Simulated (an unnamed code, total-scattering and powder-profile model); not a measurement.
# The PDF of MgFe2Sn2

Space group I4/mmm (no. 139), a = 3.7840 Å, c = 12.8399 Å.

| site | atom | x | y | z |
| --- | --- | --- | --- | --- |
| 4e | Sn | 1/2 | 1/2 | 0.1127 |
| 4d | Fe | 1/2 | 0 | 1/4 |
| 2a | Mg | 0 | 0 | 0 |

The structure is made up (other elements in a known structure type) and was relaxed with DFT (PBEsol) in that symmetry; it need not be stable.

Simulated PDF in the usual small-box form: Gaussian pair peaks weighted by bi bj/⟨b⟩² (atomic numbers for X-rays), the baseline −4πρ₀r, resolution damping and a Fourier cut at Qmax. Settings: X-ray weights (bi = Z), Uiso Sn 0.0067, Fe 0.0088, Mg 0.0119 Å², Qmax 25 Å⁻¹, Qdamp 0.02 Å⁻¹, Qbroad 0.017 Å⁻¹, δ₂ 1 Å², r up to 15.0 Å.

Q: Where are the maxima of G(r), and which pairs make the first ones?

| maximum (Å) | G (Å⁻²) | heaviest pairs near it |
| --- | --- | --- |
| 2.60 | 4.4 | Sn–Fe 2.586 Å, 4 per Sn on average; Fe–Fe 2.676 Å, 4 per Fe on average |
| 3.78 | 2.5 | Sn–Sn 3.784 Å, 4 per Sn on average; Fe–Fe 3.784 Å, 4 per Fe on average; Fe–Mg 3.726 Å, 4 per Fe on average |

Weights bi bj/⟨b⟩² an atom pair: Sn–Sn 2.32, Sn–Fe 1.21, Sn–Mg 0.56, Fe–Fe 0.63, Fe–Mg 0.29, Mg–Mg 0.13.

Further pairs under 3.3 Å, not among the heaviest above: Sn–Sn 2.895 Å, 1 per Sn; Sn–Mg 3.042 Å, 4 per Sn.

Maxima of clear prominence from the shortest distance on, r in Å (G in Å⁻²): 2.60 (4.4), 3.78 (2.5), 4.56 (4.3), 5.33 (0.4), 6.18 (3.1), 6.97 (6.4), 7.46 (-0.8), 8.39 (2.3), 8.80 (4.8), 9.68 (1.1), 10.60 (2.5), 11.21 (1.9), 11.61 (4.4), 12.41 (1.8), 12.94 (2.4), 13.47 (2.0), 13.90 (0.8), 14.87 (4.4).

r in Å, G in Å⁻²: 0.90 -0.6, 1.00 -0.7, 1.10 -0.8, 1.20 -0.8, 1.30 -0.9, 1.40 -1.0, 1.50 -1.0, 1.60 -1.1, 1.70 -1.1, 1.80 -1.2, 1.90 -1.3, 2.00 -1.4, 2.10 -1.5, 2.20 -1.5, 2.30 -1.3, 2.40 -0.1, 2.50 2.7, 2.60 4.4, 2.70 2.8, 2.80 0.8, 2.90 0.5, 3.00 0.5, 3.10 -0.3, 3.20 -1.3, 3.30 -2.0, 3.40 -2.2, 3.50 -2.0, 3.60 -0.8, 3.70 1.6, 3.80 2.3, 3.90 0.3, 4.00 -1.9, 4.10 -2.6, 4.20 -2.4, 4.30 -1.0, 4.40 1.7, 4.50 3.9, 4.60 4.2, 4.70 2.9, 4.80 1.0, 4.90 -0.1, 5.00 -0.3, 5.10 -0.5, 5.20 -0.5, 5.30 0.3, 5.40 0.0, 5.50 -2.0, 5.60 -3.3, 5.70 -3.4, 5.80 -2.3, 5.90 -0.3, 6.00 1.7, 6.10 2.8, 6.20 3.0, 6.30 2.1, 6.40 -0.3, 6.50 -2.7, 6.60 -3.7, 6.70 -3.4, 6.80 -0.4, 6.90 4.7, 7.00 6.2, 7.10 2.5, 7.20 -0.8, 7.30 -1.4, 7.40 -0.9, 7.50 -0.9, 7.60 -1.8, 7.70 -3.2, 7.80 -3.6, 7.90 -2.1, 8.00 -0.1, 8.10 0.8, 8.20 1.1, 8.30 1.7, 8.40 2.2, 8.50 1.1, 8.60 0.4, 8.70 2.9, 8.80 4.8, 8.90 3.2, 9.00 1.2, 9.10 0.2, 9.20 -1.2, 9.30 -3.1, 9.40 -4.0, 9.50 -2.3, 9.60 0.3, 9.70 1.0, 9.80 -0.3, 9.90 -1.7, 10.00 -2.7, 10.10 -2.7, 10.20 -0.4, 10.30 1.6, 10.40 1.2, 10.50 1.6, 10.60 2.5, 10.70 0.9, 10.80 -2.5, 10.90 -3.8, 11.00 -1.9, 11.10 0.7, 11.20 1.9, 11.30 1.3, 11.40 0.5, 11.50 2.3, 11.60 4.4, 11.70 2.8, 11.80 -0.2

Partial contributions at the maxima (each with its share of the baseline):

| r (Å) | Sn-Sn | Sn-Fe | Sn-Mg | Fe-Fe | Fe-Mg | Mg-Mg |
| --- | --- | --- | --- | --- | --- | --- |
| 2.60 | -0.6 | 4.4 | -0.2 | 0.8 | -0.1 | 0.0 |
| 3.80 | 2.5 | -1.0 | -0.2 | 0.6 | 0.5 | 0.1 |
| 4.60 | 0.7 | 4.2 | -0.3 | -0.3 | -0.1 | 0.0 |
| 5.30 | 0.8 | -1.2 | -0.3 | 0.2 | 0.8 | 0.0 |
| 6.20 | -0.3 | 1.6 | 2.0 | -0.1 | -0.2 | 0.0 |
| 7.00 | 4.9 | 1.5 | -0.4 | 0.3 | -0.2 | 0.1 |
| 7.50 | -0.5 | -1.2 | -0.2 | 0.6 | 0.4 | 0.0 |
| 8.40 | 0.6 | 0.9 | -0.3 | 0.8 | 0.3 | 0.0 |
| 8.80 | 6.1 | -2.1 | 0.1 | 0.8 | -0.2 | 0.1 |
| 9.70 | -1.1 | 0.7 | 1.3 | 0.1 | 0.0 | 0.0 |
| 10.60 | -0.7 | 2.7 | -0.6 | 0.6 | 0.5 | 0.0 |
| 11.20 | 0.5 | 1.8 | 0.2 | -0.4 | -0.1 | 0.0 |

Run time: 3 min on 4 threads of Arm Neoverse V1, shared host (unnamed code, cell relaxation, PBEsol, spin-polarised, MgFe2Sn2, 5 atoms, k-mesh 9×9×9, cutoff 420 eV).

[A formula made up here can match a known compound.]
